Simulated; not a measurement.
# Racah parameters and Slater integrals of the screened Ag d shell in a model cubic BaAgO₃

## What is wanted

A many-body model of BaAgO₃ needs the Coulomb interactions within the Ag d shell. Many programs accept only three numbers for them, the Slater integrals $F^0$, $F^2$ and $F^4$, which assume a spherical atom. This memo asks whether the screened interactions in the crystal allow that shortcut. The cell is the ideal cubic perovskite, relaxed without spin polarisation; it is a model structure and not necessarily a known phase.

Three computed elements fix the parameters, and other elements from the same calculation test them. This tests sphericity, not the absolute strength of the interaction.

## The spherical model

Assume that all five orbitals share one radial function $R(r)$:

$$\phi_a=\frac{R(r)\,d_a(\mathbf n)}{\sqrt{4\pi}},\qquad \langle d_ad_b\rangle=\delta_{ab},$$

where $\langle\ldots\rangle$ is the average over directions $\mathbf n=(x,y,z)$. The angular functions are $d_{xy}=\sqrt{15}\,xy$ (likewise $xz$, $yz$), $d_{x^2-y^2}=\tfrac{\sqrt{15}}{2}(x^2-y^2)$ and $d_{z^2}=\tfrac{\sqrt5}{2}(3z^2-1)$.

Assume also that the interaction is unchanged when both electrons are rotated together about Ag. Then

$$v=\sum_k w_k(r,r')P_k(\cos\gamma),\qquad P_k=\frac{1}{2k+1}\sum_q s_{kq}(\mathbf n)s_{kq}(\mathbf n'),$$

where $\gamma$ is the angle between the two directions and the $s_{kq}$ are real harmonics of unit mean square. For the bare interaction, $w_k=\frac{e^2}{4\pi\varepsilon_0}\,r_<^k/r_>^{k+1}$. Screening may change $w_k$ without harm; only a dependence on the crystal axes breaks the form.

A product of two d functions contains only $k=0,2,4$, which leaves

$$F^k=\iint R^2(r)\,w_k(r,r')\,R^2(r')\,r^2r'^2\,dr\,dr'.$$

**The $k=2$ part.** This needs the averages $\langle abc\rangle$ of three d functions, which follow from

$$\langle x^{2i}y^{2j}z^{2l}\rangle=\frac{(2i-1)!!\,(2j-1)!!\,(2l-1)!!}{(2i+2j+2l+1)!!},\qquad(-1)!!=1.$$

For example, $\langle z^2,xy,xy\rangle=\tfrac{15\sqrt5}{2}\left(\tfrac{3}{105}-\tfrac1{15}\right)=-2g$, with $g=\sqrt5/7$. The non-zero averages are

$$\begin{aligned}
\langle z^2,z^2,z^2\rangle&=2g\\
\langle z^2,xy,xy\rangle=\langle z^2,x^2-y^2,x^2-y^2\rangle&=-2g\\
\langle z^2,xz,xz\rangle=\langle z^2,yz,yz\rangle&=g\\
\langle x^2-y^2,xz,xz\rangle=-\langle x^2-y^2,yz,yz\rangle&=\sqrt3\,g\\
\langle xy,xz,yz\rangle&=\sqrt3\,g
\end{aligned}$$

**The $k=4$ part.** This is what remains of the total. Any normalised combination $d$ of the five functions is a quadratic form with a traceless matrix $Q$. Its only fourth-order rotational invariant is $(\mathrm{tr}\,Q^2)^2$, so $\langle d^4\rangle$ is always $225\langle x^4y^4\rangle=15/7$. Applying this to $d=d_a\cos\theta+d_b\sin\theta$ gives $\langle d_a^2d_b^2\rangle=5/7$ for $a\ne b$.

**Exchange elements.** Write $\sum_c\langle abc\rangle^2=n\,g^2$, with $g^2=5/49$. Then

$$J_{ab}=\frac{n}{49}F^2+\frac{35-5n}{441}F^4=nB+C,$$

$$B=\frac{F^2}{49}-\frac{5F^4}{441},\qquad C=\frac{35F^4}{441}.$$

The list of averages gives:

- $n=0$ for $(x^2-y^2,xy)$;
- $n=1$ for $z^2$ with $xz$ or $yz$;
- $n=3$ for two t₂g orbitals, and for $x^2-y^2$ with $xz$ or $yz$;
- $n=4$ for $z^2$ with $xy$ or $x^2-y^2$.

**Direct elements.** For every orbital $\sum_c\langle aac\rangle^2=4g^2$, so with $A=F^0-F^4/9$

$$U_{aa}=F^0+\frac{4F^2}{49}+\frac{36F^4}{441}=A+4B+3C.$$

For two different orbitals the list gives $\sum_c\langle aac\rangle\langle bbc\rangle=(4-2n)g^2$, hence

$$U'_{ab}=F^0+\frac{4-2n}{49}F^2+\frac{10n-34}{441}F^4=U_{aa}-2J_{ab}.$$

**Average exchange.** Over the ten pairs, $n=0,1,3,4$ occurs 1, 2, 5 and 2 times, so the mean exchange is $\tfrac52B+C$. The Slater-averaged Hund coupling is $7/5$ of this:

$$J_S=\tfrac72B+\tfrac75C=\frac{F^2+F^4}{14}.$$

## Working

| quantity | symbol | value | unit | origin |
| --- | --- | --- | --- | --- |
| exchange element between x²−y² and xy | $J_{x^2-y^2,xy}$ | 0.413 | eV | computed [1] |
| exchange element between z² and xy | $J_{z^2,xy}$ | 0.708 | eV | computed [1] |
| direct element within one t₂g orbital | $U_{xy,xy}$ | 8.457 | eV | computed [1] |
| bare direct element within a t₂g orbital, a measure of its compactness | $V_{xy,xy}$ | 19.28 | eV | computed [1] |
| the same within an e_g orbital | $V_{z^2,z^2}$ | 19.81 | eV | computed [1] |

[1] Computed: unnamed code, constrained RPA on LDA, plane waves, PAW.

The two exchange elements give

$$C=J_{x^2-y^2,xy}=0.413\ \text{eV},$$

$$B=\frac{J_{z^2,xy}-J_{x^2-y^2,xy}}4=\frac{0.708-0.413}{4}\ \text{eV}=0.0737\ \text{eV}.$$

The direct element then fixes

$$A=U_{xy,xy}-4B-3C=(8.457-4\times0.0737-3\times0.413)\ \text{eV}=6.923\ \text{eV}.$$

Inverting Racah's definitions gives the Slater integrals:

$$F^4=\frac{441\,C}{35}=\frac{441\times0.413}{35}\ \text{eV}=5.20\ \text{eV}$$

$$F^2=49B+7C=(49\times0.0737+7\times0.413)\ \text{eV}=6.50\ \text{eV}$$

$$F^0=A+\frac{F^4}{9}=\left(6.923+\frac{5.20}{9}\right)\text{eV}=7.50\ \text{eV}$$

$$\frac{F^4}{F^2}=\frac{5.20}{6.50}=0.800$$

The predictions for elements not used in the fit are

$$J_{xy,xz}=3B+C=(3\times0.0737+0.413)\ \text{eV}=0.634\ \text{eV}$$

$$J_{z^2,x^2-y^2}=4B+C=(4\times0.0737+0.413)\ \text{eV}=0.708\ \text{eV}$$

$$U'_{xy,xz}=U_{xy,xy}-2J_{xy,xz}=(8.457-2\times0.634)\ \text{eV}=7.189\ \text{eV}$$

$$U_{z^2,z^2}=A+4B+3C=(6.923+4\times0.0737+3\times0.413)\ \text{eV}=8.457\ \text{eV}$$

The last line returns the t₂g input, because a spherical shell has the same $U_{aa}$ in every orbital. Finally,

$$J_S=\frac{F^2+F^4}{14}=\frac{6.50+5.20}{14}\ \text{eV}=0.836\ \text{eV}.$$

| quantity | this estimate | held against | unit | estimate less reference |
| --- | --- | --- | --- | --- |
| exchange between t₂g orbitals | 0.634 | 0.620 (a) | eV | +0.014 (+2.3 %) |
| exchange between e_g orbitals | 0.708 | 0.717 (a) | eV | −0.0090 (−1.3 %) |
| direct element between t₂g orbitals | 7.189 | 7.222 (a) | eV | −0.033 (−0.5 %) |
| direct element within an e_g orbital | 8.457 | 8.713 (a) | eV | −0.26 (−2.9 %) |

(a) Full calculation, as in [1].

## How spherical the shell is

The references are further elements of the same constrained-RPA calculation. Exchange elements between an e_g and a t₂g orbital are left out of the test, since cubic symmetry alone ties them to the two used in the fit.

The relations hold to within 3 %. The largest miss is in the e_g direct element, which the model puts 0.26 eV too low. The bare elements show where this comes from: 19.81 eV on e_g against 19.28 eV on t₂g, already almost 3 % apart. The screened value is about 0.44 of the bare one in both orbitals, so screening passes the relative difference on. What fails is the assumption of five pure d functions with one common radial part.

Mixing with oxygen might be expected to make the e_g orbitals the more extended ones. Here the oxygen p states have orbitals of their own, and the e_g functions come out more compact.

The same difference can account for the signs of the exchange misses. $B$ and $C$ were taken from mixed pairs, which lie between the two kinds of orbital, so they overestimate t₂g exchange and underestimate e_g exchange. A miss of one to two per cent each way is the size to expect. The miss in $U'_{xy,xz}$ is mostly inherited: twice the exchange error of 0.014 eV accounts for 0.028 of the 0.033 eV.

## Answer and doubt

The spherical form is adequate for this d–p model if errors of 0.26 eV in the direct terms are acceptable. That is about 40 % of the t₂g exchange, so it can matter when e_g and t₂g fillings compete. The usable set is $F^0=7.50$, $F^2=6.50$ and $F^4=5.20$ eV. A program that asks for Kanamori's t₂g exchange needs $3B+C=0.634$ eV, not $J_S=0.836$ eV.

The ratio $F^4/F^2$ is much less certain than the elements themselves, because $B$ is a small difference. Taken from the t₂g and e_g references instead, $B$ is $0.717-0.620=0.097$ eV and $C$ about 0.33 eV. The ratio then drops to about 0.6, while $J_S$ only moves to about 0.80 eV. The mixed-pair fit is preferable, since its elements share the same radial functions and the other $B$ also absorbs the difference in compactness.

## What would do better

The direct remedy is to use the full interaction matrix, or at least separate $U$ values for e_g and t₂g. Bare exchange elements would show how much of the remaining exchange miss comes from screening that depends on the crystal axes. All values belong to this choice of orbitals and energy window and to a non-magnetic parent calculation, so a second window would test the absolute scale.

## Rule of thumb

Before reducing a d shell to three Slater integrals, compare the bare direct elements of e_g and t₂g: their relative difference indicates the error to expect in the screened ones. This case supports the rule for compact d orbitals with the anion p states in the model. It should not be relied on where the anion states are folded into the d orbitals, or where screening removes different fractions from the two kinds of orbital.

Measured cost of this study's runs, whether or not they are used above (LDA, BaAgO3, 5 atoms, cutoff 420 eV), all on 4 threads of Arm Neoverse V2, shared host:

| run | k-mesh | screening k-mesh | wall time |
| --- | --- | --- | --- |
| cell relaxation | 6×6×6 | – | 5.6 s |
| SCF and constrained RPA | 8×8×8 | 4×4×4 | 3 min |
